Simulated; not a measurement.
## Changed inputs in constrained RPA: TaSe2 (1T sheet)

What does U in TaSe2 (1T sheet) depend on besides the window?

Main program and level: unnamed code; constrained RPA on PBE, plane waves, PAW.

### Step 1. The structure

The cell holds 3 atoms: 1 Ta and 2 Se. Cell: a = 3.530 Å, b = 3.530 Å, c = 29.947 Å, α = 90.0°, β = 90.0°, γ = 120.0°. Vacuum lies along c.

The structure was relaxed with PBE. The structure was generated from a model, not taken from a measurement. The runs that relaxed it are not among those shown. The program's search for lower electronic states was switched off, so nothing shows that the state found is the lowest. Spin-orbit coupling is left out unless a step names it. The default PAW set here is soft_2. Its files were made with PBE. The Coulomb interaction is cut off across the vacuum.

### Step 2. Base: Ta t2g, bands v1 to c2, 6×6×1 mesh, medium accuracy

Constrained RPA screens the interaction with every transition except those inside the target bands, which a later many-body model would treat itself.

File input.yaml:

```yaml
crystal:
  lattice:
    - [0.0, 2.49597333, 2.49597333]
    - [2.49597333, -2.49597333, 0.0]
    - [17.28985399, 17.28985399, -17.28985399]
  atoms:
    - { symbol: Ta, position: [0.0, 0.0, 0.3184544851] }
    - { symbol: Se, position: [0.3333333333, 0.6666666667, 0.3729018193] }
    - { symbol: Se, position: [0.6666666667, 0.3333333333, 0.2640071508] }
  periodic: [true, true, false]
kpoints:
  mp_grid: { grid: [9, 9, 1] }
hamiltonian:
  xc: pbe
scf:
  occupations: { method: gaussian, width: 0.08 }
  n_extra_bands: 19
  max_iter: 150
  lower_state_search: "off"
output:
  crpa:
    kmesh: [6, 6, 1]
    target_bands: [v1, c2]
    projections: [{ species: Ta, l: d, shell: 5, orbitals: [dxz, dyz, dxy] }]
  local_orbitals:
    kmesh: [12, 12, 1]
    orbitals: [{ species: Ta, l: d, shell: 5, orbitals: [dxz, dyz, dxy] }]
    window: { bands: [v1, c2] }
    seedname: lo
```

Command:

```bash
> dft run input.yaml --threads 8 --pin off --max-ram 14745MiB --backend cpu --events-out ev --progress --plain --runs-dir out
```

Numbers of over 12 decimals in the logs are rounded to 6 here.

The log of the run:

```text
scf.n_extra_bands = 19 over 23 filled bands (N_el = 45.0): the run solves 42 bands
Engine: dft, aarch64-unknown-linux-gnu
Pseudopotentials: kind: paw
Pseudopotential: Ta, paw, valence charge 13, recommended cutoff 420 eV (normal), Ta.paw
Pseudopotential: Se, paw, valence charge 16, recommended cutoff 420 eV (normal), Se.paw
Functional definition: PBE
  parameter kappa = 0.804
  parameter beta = 0.066725
  exchange = pbe_x(kappa = kappa, mu = beta*pi^2/3)
  correlation = pbe_c(beta = beta)
Crystal: 3 atoms, lattice volume = 323.141 Å³
Basis set: ecut = 420 eV, 6299 PW (Γ)
Bands: 42, of which v1, the nominal top of the filled ones, is band 23 counted from 1 (22 counted from 0)
Symmetry: 12 space group operations
Space group: P-3m1 (ITA 164), of the structure as read, at distance tolerance 6.9e-5 Å
k-points: 12 of 81
Non-local potential: Ta, projectors of the file, l = 0: 3, l = 1: 2, l = 2: 2, l = 3: 1
Non-local potential: Se, projectors of the file, l = 0: 2, l = 1: 2, l = 2: 3, l = 3: 1
PAW form: soft (Blöchl's): semilocal exchange-correlation on the pseudo side does not see the compensation charge
PAW one-centre angular grid: Ta, 590 points (default); XC on 64 Gauss nodes
PAW one-centre angular grid: Se, 590 points (default); XC on 64 Gauss nodes
Initial density: superposition of atomic densities (neutral atoms: chi_scale 0, normalization atom), corrected by the library's trained network
Initial wavefunctions: pseudopotential atomic-orbital guess
Functional: x = pbe(κ = 0.804, μ = 0.219515), c = pbe(β = 0.066725)
SCF iter   1: F=—  HF=-20872.775379 eV  |F-HF|=—  |Δ(HF+E_count)|=         —  Δρ=8.98e-4  dr2=3.43e-3  ethr=1.77e-3  ⟨swp⟩=10.6  Hψ=3240  notcnv=0  defer=93
preconditioner: auto → LDOS  [insulator: Δε(μ)=0.157 eV  Ē_g=12.779 eV  σ=0.080 eV  W_gap=0.64  n_scr=18 (ndim 8)  ℏωp=8.5 eV  f_vac=0.768  D(μ)=2.43/eV (n_scr^D=10)  ε∞_Penn≈1.4  β→1.0]
SCF iter   2: F=—  HF=-20872.771630 eV  |F-HF|=—  |Δ(HF+E_count)|=   3.75e-3  Δρ=3.28e-4  dr2=5.74e-4  ethr=7.61e-6  ⟨swp⟩=3.9  Hψ=1110  notcnv=0  defer=166
SCF iter   3: F=—  HF=-20872.771661 eV  |F-HF|=—  |Δ(HF+E_count)|=   3.08e-5  Δρ=1.10e-4  dr2=9.96e-5  ethr=1.28e-6  ⟨swp⟩=3.7  Hψ=702  notcnv=0  defer=166
SCF iter   4: F=—  HF=-20872.771658 eV  |F-HF|=—  |Δ(HF+E_count)|=   3.26e-6  Δρ=5.47e-5  dr2=1.72e-5  ethr=2.21e-7  ⟨swp⟩=2.9  Hψ=695  notcnv=0  defer=166
SCF iter   5: F=—  HF=-20872.771658 eV  |F-HF|=—  |Δ(HF+E_count)|=   8.43e-8  Δρ=1.63e-5  dr2=2.55e-6  ethr=3.82e-8  ⟨swp⟩=2.9  Hψ=614  notcnv=0  defer=166
SCF iter   6: F=—  HF=-20872.771658 eV  |F-HF|=—  |Δ(HF+E_count)|=   5.40e-8  Δρ=4.18e-6  dr2=1.17e-7  ethr=5.67e-9  ⟨swp⟩=3.2  Hψ=568  notcnv=0  defer=166
SCF iter   7: F=-20872.771658 eV  HF=-20872.771658 eV  |F-HF|=6.86e-9  |Δ(HF+E_count)|=   3.58e-8  Δρ=1.14e-6  dr2=1.09e-8  ethr=2.22e-10  ⟨swp⟩=20.1  Hψ=3970  notcnv=0
SCF 1 converged in 7 iterations: F = -20872.771658 eV  dr2 = 1.09e-8
[...]
NSCF: frozen V_eff on 22 k-points
NSCF: frozen V_eff on 7 k-points
[...]
cRPA screening: q 1/36
cRPA screening: q 2/36
cRPA screening: q 8/36 (q-point 3)
cRPA screening: q 14/36 (q-point 4)
cRPA screening: q 17/36 (q-point 8)
cRPA screening: q 23/36 (q-point 9)
cRPA screening: q 35/36 (q-point 15)
SCF converged after 7 iterations
Free energy (F): -20872.771658 eV
Harris-Foulkes:  -20872.771658 eV  (|F-HF|=6.86e-9)
Internal energy: -20872.763798 eV  (E = F + TS)
E sigma→0 (E₀):  -20872.767728 eV
Entropy (-TS):   -0.007860 eV (-2.620 meV/atom)
Fermi energy:    -4.732985 eV
--- Per-component energies (eV) ---
  E_band       = -1613.358948
  E_kinetic    = 601.830163
  E_local      = -104042.556249  (includes V_loc(G=0)·N_el)
  E_nonlocal   = -1177.645127
  E_hartree    = 51539.930299
  E_xc         = -426.810134
  E_vxc        = -400.266489  (∫ρ·V_xc dr)
  E_paw        = -12218.827008  (= ΣΔE_a)
  E_vpaw       = 325.400999  (= ΣTr[D̂ρ^β])
  E_aug_tail   = -0.001032  (compensation charges beyond the density's cutoff)
  E_ewald      = 44851.315289
  E_smearing   = -0.007860  (= −TS)
  E_closure    = 0.000000  (closes the sum)
  Σ components = -20872.771658   (vs F -20872.771658, Δ=0.00e0)
--- Band table (eV; the first three rows and the last of 12) ---
  k-point 0: bands = [... 19 lower, -7.0296, -4.9254, -4.9254, -4.5952, -4.5952, -4.4582, -0.9357, -0.7844, ... 15 higher]
  k-point 1: bands = [... 19 lower, -6.6475, -6.2969, -5.6399, -4.6497, -3.8781, -3.8535, -1.4852, -0.8658, ... 15 higher]
  k-point 2: bands = [... 19 lower, -7.7659, -6.5055, -6.2167, -5.0593, -3.3519, -3.2893, -1.7498, -0.8586, ... 15 higher]
  k-point 11: bands = [... 19 lower, -7.9939, -7.9939, -7.9542, -3.5316, -3.2320, -3.2320, -0.8117, -0.8117, ... 15 higher]
  the weakly bound empty levels are not read free of the cell's end (no_gap_told)
--- cRPA (band scheme, projected local orbitals): target bands 23..25 (1-based), 3 Wannier function(s), 6×6×1 mesh, 50 bands' worth read of 55 solved, ecut_chi 136.0 eV, v(q+G=0) probe_charge, pair densities all_electron ---
  bands read: the sum over 50 bands ends inside a degenerate multiplet in 2 slots, whose members it reads at an even weight; the widest, k=14: bands 50 to 51 (counted from 1) at 1/2 each
  χ-basis size per q: N_G = 1150..1178
  window electrons = 1.0000, filled by tetrahedron_uncorrected; constrained ε̄⁻¹(q = 0, 0) head = 0.288374; min gauge Gram eig = 0.5019
  Kanamori averages over each shell's own Wannier functions (sites counted from 0, functions from 1):
    Site 0, 5D, 3 of 5 d orbitals (Wannier functions 1, 2, 3; wannier90's mr 2, 3, 5):
      screened: U = 1.5707 eV, U' = 1.1178 eV, J = 0.2064 eV
      screened, to within: U = 1.9e-3 eV, U' = 1.9e-3 eV, J = 3.5e-4 eV
      bare: V = 8.7736 eV, V' = 8.0761 eV, J = 0.3000 eV
  Hermiticity witness max|P − P†| over intra, direct and exchange elements: 8.88e-15 eV (screened), 2.51e-17 eV (bare)
  Reality witness max|Im| over intra, direct and exchange elements: 7.32e-17 eV (screened), 3.01e-17 eV (bare)
```

Run time: 89 s. Hardware: 8 threads of Arm Neoverse V2, shared host; peak memory 2.8 GiB; 11 min of CPU time.

Numbers from this step:

```
U                                                 : 1.571 eV
U prime (inter-orbital)                           : 1.118 eV
J                                                 : 0.2064 eV
bare V                                            : 8.774 eV
bare J                                            : 0.3000 eV
stated bound on U                                 : 0.001863 eV
U over bare V                                     : 0.1790
electrons in the window                           : 1.0000
head of the constrained inverse dielectric matrix : 0.2884
least eigenvalue of the projection's overlap      : 0.5019
target functions                                  : 3
bands in the sums                                 : 50
r.m.s. miss of the model bands                    : 0.01834 eV
width of the target bands                         : 3.465 eV
weight of the projected orbitals in the window    : 0.7437
```

On the Ta t2g shell, screening brings the on-site interaction from 8.8 eV down to U = 1.57 eV.

### Step 3. Changed: 9×9×1 mesh

input.yaml: that of step 2 with these lines changed.

```diff
@@ -21,9 +21,4 @@
   crpa:
-    kmesh: [6, 6, 1]
+    kmesh: [9, 9, 1]
     target_bands: [v1, c2]
     projections: [{ species: Ta, l: d, shell: 5, orbitals: [dxz, dyz, dxy] }]
-  local_orbitals:
-    kmesh: [12, 12, 1]
-    orbitals: [{ species: Ta, l: d, shell: 5, orbitals: [dxz, dyz, dxy] }]
-    window: { bands: [v1, c2] }
-    seedname: lo
```

The log of the run:

```text
[...]
Crystal: 3 atoms, lattice volume = 323.141 Å³
Basis set: ecut = 420 eV, 6299 PW (Γ)
Bands: 42, of which v1, the nominal top of the filled ones, is band 23 counted from 1 (22 counted from 0)
[... 1 set-up line as in the run before ...]
[...]
k-points: 12 of 81
[...]
SCF iter   1: F=—  HF=-20872.775379 eV  |F-HF|=—  |Δ(HF+E_count)|=         —  Δρ=8.98e-4  dr2=3.43e-3  ethr=1.77e-3  ⟨swp⟩=10.6  Hψ=3240  notcnv=0  defer=93
[...]
SCF iter   7: F=-20872.771658 eV  HF=-20872.771658 eV  |F-HF|=6.86e-9  |Δ(HF+E_count)|=   3.58e-8  Δρ=1.14e-6  dr2=1.09e-8  ethr=2.22e-10  ⟨swp⟩=20.1  Hψ=3970  notcnv=0
SCF 1 converged in 7 iterations: F = -20872.771658 eV  dr2 = 1.09e-8
[...]
NSCF: frozen V_eff on 12 k-points
[...]
cRPA screening: q 1/81
cRPA screening: q 2/81
cRPA screening: q 8/81 (q-point 3)
cRPA screening: q 14/81 (q-point 4)
cRPA screening: q 20/81 (q-point 5)
[...]
Internal energy: -20872.763798 eV  (E = F + TS)
E sigma→0 (E₀):  -20872.767728 eV
Entropy (-TS):   -0.007860 eV (-2.620 meV/atom)
Fermi energy:    -4.732985 eV
[...]
--- Band table (eV; the first three rows and the last of 12) ---
  k-point 0: bands = [... 19 lower, -7.0296, -4.9254, -4.9254, -4.5952, -4.5952, -4.4582, -0.9357, -0.7844, ... 15 higher]
  k-point 1: bands = [... 19 lower, -6.6475, -6.2969, -5.6399, -4.6497, -3.8781, -3.8535, -1.4852, -0.8658, ... 15 higher]
  k-point 2: bands = [... 19 lower, -7.7659, -6.5055, -6.2167, -5.0593, -3.3519, -3.2893, -1.7498, -0.8586, ... 15 higher]
  k-point 11: bands = [... 19 lower, -7.9939, -7.9939, -7.9542, -3.5316, -3.2320, -3.2320, -0.8117, -0.8117, ... 15 higher]
  the weakly bound empty levels are not read free of the cell's end (no_gap_told)
[...]
χ-basis size per q: N_G = 1145..1199
[...]
Site 0, 5D, 3 of 5 d orbitals (Wannier functions 1, 2, 3; wannier90's mr 2, 3, 5):
      screened: U = 1.6181 eV, U' = 1.1710 eV, J = 0.2028 eV
      screened, to within: U = 1.8e-3 eV, U' = 1.8e-3 eV, J = 3.4e-4 eV
      bare: V = 8.6550 eV, V' = 7.9641 eV, J = 0.2956 eV
[...]
[key lines of the parts left out:]
SCF converged after 7 iterations
Free energy (F): -20872.771658 eV
```

Wall time 4.2 min (8 threads); peak memory 3.1 GiB; 31 min of CPU time.

This step gave:

| Quantity | Value |
| --- | --- |
| U | 1.618 eV |
| U prime (inter-orbital) | 1.171 eV |
| J | 0.2028 eV |
| bare V | 8.655 eV |
| bare J | 0.2956 eV |
| stated bound on U | 0.001795 eV |
| U over bare V | 0.1870 |
| electrons in the window | 1.0000 |
| head of the constrained inverse dielectric matrix | 0.2792 |
| least eigenvalue of the projection's overlap | 0.4959 |
| target functions | 3 |
| bands in the sums | 50 |
| width of the target bands | 3.465 eV |
| weight of the projected orbitals in the window | 0.7437 |

On the Ta t2g shell, screening brings the on-site interaction from 8.7 eV down to U = 1.62 eV.

### Step 4. Changed: accuracy low

input.yaml: that of step 3 with these lines changed.

```diff
@@ -21,4 +21,5 @@
   crpa:
-    kmesh: [9, 9, 1]
+    kmesh: [6, 6, 1]
     target_bands: [v1, c2]
     projections: [{ species: Ta, l: d, shell: 5, orbitals: [dxz, dyz, dxy] }]
+    accuracy: low
```

The log of the run:

```text
[...]
Crystal: 3 atoms, lattice volume = 323.141 Å³
Basis set: ecut = 420 eV, 6299 PW (Γ)
Bands: 42, of which v1, the nominal top of the filled ones, is band 23 counted from 1 (22 counted from 0)
[... 1 set-up line as in the run before ...]
[...]
k-points: 12 of 81
[...]
the weakly bound empty levels are not read free of the cell's end (no_gap_told)
[...]
χ-basis size per q: N_G = 1150..1178
[...]
Site 0, 5D, 3 of 5 d orbitals (Wannier functions 1, 2, 3; wannier90's mr 2, 3, 5):
      screened: U = 1.5547 eV, U' = 1.1066 eV, J = 0.2042 eV
      screened, to within: U = 4.6e-2 eV, U' = 4.6e-2 eV, J = 7.1e-3 eV
      bare: V = 8.7736 eV, V' = 8.0761 eV, J = 0.3000 eV
[...]
[key lines of the parts left out:]
SCF converged after 7 iterations
Free energy (F): -20872.771658 eV
Fermi energy:    -4.732985 eV
```

It took 55 s on 8 threads; peak memory 2.7 GiB.

Numbers from this step:

```yaml
u: 1.555 eV
u_prime_inter_orbital: 1.107 eV
j: 0.2042 eV
bare_v: 8.774 eV
bare_j: 0.3000 eV
stated_bound_on_u: 0.04520 eV
u_over_bare_v: 0.1772
electrons_in_the_window: 1.0000
head_of_the_constrained_inverse_dielectric_matrix: 0.2884
least_eigenvalue_of_the_projection_s_overlap: 0.5019
target_functions: 3
bands_in_the_sums: 50
width_of_the_target_bands: 3.465 eV
weight_of_the_projected_orbitals_in_the_window: 0.7437
```

On the Ta t2g shell, screening brings the on-site interaction from 8.8 eV down to U = 1.55 eV.

### Step 5. Changed: sums over states

input.yaml: that of step 4 with these lines changed.

```diff
@@ -24,2 +24,4 @@
     projections: [{ species: Ta, l: d, shell: 5, orbitals: [dxz, dyz, dxy] }]
-    accuracy: low
+    accuracy: sum_over_states
+    n_empty_bands: 46
+    ecut_chi: 136
```

The log of the run:

```text
[...]
Crystal: 3 atoms, lattice volume = 323.141 Å³
Basis set: ecut = 420 eV, 6299 PW (Γ)
Bands: 42, of which v1, the nominal top of the filled ones, is band 23 counted from 1 (22 counted from 0)
[... 1 set-up line as in the run before ...]
[...]
k-points: 12 of 81
[...]
χ-basis size per q: N_G = 1150..1178
[...]
U and J over all bands: no bound (output.crpa.accuracy: sum_over_states); those below are of the sums over the bands read on the sphere of ecut_chi, with what the atoms add
[...]
Site 0, 5D, 3 of 5 d orbitals (Wannier functions 1, 2, 3; wannier90's mr 2, 3, 5):
      screened: U = 1.6338 eV, U' = 1.1308 eV, J = 0.2282 eV
      bare: V = 8.7736 eV, V' = 8.0761 eV, J = 0.3000 eV
[...]
[key lines of the parts left out:]
SCF converged after 7 iterations
Free energy (F): -20872.771658 eV
Fermi energy:    -4.732985 eV
```

Wall time 13 s (8 threads); peak memory 1.1 GiB.

This variant gives U = 1.63 eV against 1.57 eV. It is a finite sum over empty states with no bound on its error and stays out of the table below.

### Step 6. Changed: a wide Fermi-Dirac smearing

input.yaml: that of step 5 with these lines changed.

```diff
@@ -15,3 +15,3 @@
 scf:
-  occupations: { method: gaussian, width: 0.08 }
+  occupations: { method: fermi_dirac, width: 1.0 }
   n_extra_bands: 19
@@ -24,4 +24 @@
     projections: [{ species: Ta, l: d, shell: 5, orbitals: [dxz, dyz, dxy] }]
-    accuracy: sum_over_states
-    n_empty_bands: 46
-    ecut_chi: 136
```

The log of the run:

```text
scf.n_extra_bands = 19 over 23 filled bands (N_el = 45.0): the run solves 42 bands
[... 9 set-up lines as in the run before ...]
Crystal: 3 atoms, lattice volume = 323.141 Å³
[...]
Error: refused after 7 iterations: slab_electrons_in_vacuum = 1.67e-4 (threshold 1.00e-6); electrons that its smearing lays highest leave the slab for the vacuum on both its sides, from a quarter of the vector that does not repeat out to the cut: the least energy of a wave there at their k-point stands 5.0 eV under their level, and 1.67e-4 e/Å² of theirs stand a quarter out or further, so that the energy and levels can hang on that vector's length. Under a cutoff below the recommended one the basis itself can leave a density there or draw electrons out: first raise basis.ecutwfc. Narrow scf.occupations.width, or fill by another scf.occupations.method. [rest of the remark cut]
```

It took 2.4 s on 8 threads; peak memory 0.89 GiB.

Residual by cycle:

cycle, log10 residual and a bar from the least value:
```
        1       -0.4 ##############################
        2       -1.8 ########################
        3       -2.8 ####################
        4       -3.9 ################
        5       -5.3 ##########
        6       -6.8 ####
        7       -7.8
```

The run ended with an error.

After 7 cycles the residual stands at 1.7e-8.

The program's message: “Error: refused after 7 iterations: slab_electrons_in_vacuum = 1.67e-4 (threshold 1.00e-6); electrons that its smearing lays highest leave the slab for the vacuum on both its sides, from a quarter of t …”

The fault put into this input: a wide Fermi-Dirac smearing.

### Step 7. Changed: PBEsol

This step: constrained RPA on PBEsol, plane waves, PAW.

input.yaml: that of step 6 with these lines changed.

```diff
@@ -13,5 +13,5 @@
 hamiltonian:
-  xc: pbe
+  xc: pbesol
 scf:
-  occupations: { method: fermi_dirac, width: 1.0 }
+  occupations: { method: gaussian, width: 0.08 }
   n_extra_bands: 19
```

The log of the run:

```text
[...]
Crystal: 3 atoms, lattice volume = 323.141 Å³
Basis set: ecut = 420 eV, 6299 PW (Γ)
Bands: 42, of which v1, the nominal top of the filled ones, is band 23 counted from 1 (22 counted from 0)
[... 1 set-up line as in the run before ...]
[...]
k-points: 12 of 81
[...]
the weakly bound empty levels are not read free of the cell's end (no_gap_told)
[...]
χ-basis size per q: N_G = 1150..1178
[...]
Site 0, 5D, 3 of 5 d orbitals (Wannier functions 1, 2, 3; wannier90's mr 2, 3, 5):
      screened: U = 1.5209 eV, U' = 1.0717 eV, J = 0.2047 eV
      screened, to within: U = 1.8e-3 eV, U' = 1.8e-3 eV, J = 3.5e-4 eV
      bare: V = 8.7341 eV, V' = 8.0399 eV, J = 0.2981 eV
[...]
[key lines of the parts left out:]
SCF converged after 7 iterations
Free energy (F): -20657.215359 eV
Fermi energy:    -4.804183 eV
```

Elapsed: 85 s, on 8 threads; peak memory 2.8 GiB.

This step gave:

| Quantity | Value |
| --- | --- |
| U | 1.521 eV |
| U prime (inter-orbital) | 1.072 eV |
| J | 0.2047 eV |
| bare V | 8.734 eV |
| bare J | 0.2981 eV |
| stated bound on U | 0.001791 eV |
| U over bare V | 0.1741 |
| electrons in the window | 1.0000 |
| head of the constrained inverse dielectric matrix | 0.2748 |
| least eigenvalue of the projection's overlap | 0.4977 |
| target functions | 3 |
| bands in the sums | 50 |
| width of the target bands | 3.464 eV |
| weight of the projected orbitals in the window | 0.7408 |

On the Ta t2g shell, screening brings the on-site interaction from 8.7 eV down to U = 1.52 eV.

### Step 8. Side by side

Times are wall times on 8 threads of Arm Neoverse V2, shared host, good to a factor of about two.

```csv
run,bare V (eV),U (eV),J (eV),bound on U (eV),width (eV),time
target window,8.77,1.571,0.206,0.0019,3.46,89 s
9×9×1 mesh,8.65,1.618,0.203,0.0018,3.46,4.2 min
accuracy low,8.77,1.555,0.204,0.0452,3.46,55 s
PBEsol,8.73,1.521,0.205,0.0018,3.46,85 s
```

### Step 9. Outcome

| Item | Value |
| --- | --- |
| target window | U 1.57 eV, J 0.21 eV |
| 9×9×1 mesh | U 1.62 eV, J 0.20 eV |
| accuracy low | U 1.55 eV, J 0.20 eV |
| PBEsol | U 1.52 eV, J 0.20 eV |

**Reading.** 9×9×1 mesh moves U by +0.05 eV at 2.8 times the time. Accuracy low moves U by −0.02 eV (within the solver's bounds, for the mean over orbitals). PBEsol moves U by −0.05 eV. The printed bound covers the solver alone, not the mesh. The parent state is non-magnetic and the interaction static (zero frequency); U depends on the window and the orbitals, so it belongs to this model alone. Spin-orbit coupling, which is strong for atoms this heavy, is left out.

[Paths, hosts, dates, memory and timing lines, banners, echoed tables and standing remarks are left out of the program output.]

[Logs are printed without paths, hosts, clocks, repeated set-up lines and the standing remarks that a program may print on its own settings, such as how far it seeks lower states.]

[Runs of the session that timed out or met a known fault of the program may be left out.]

[Hosts, paths, dates, database ids (printed as entryN), source tags and the programs' standing remarks are cut or masked in the printed files.]
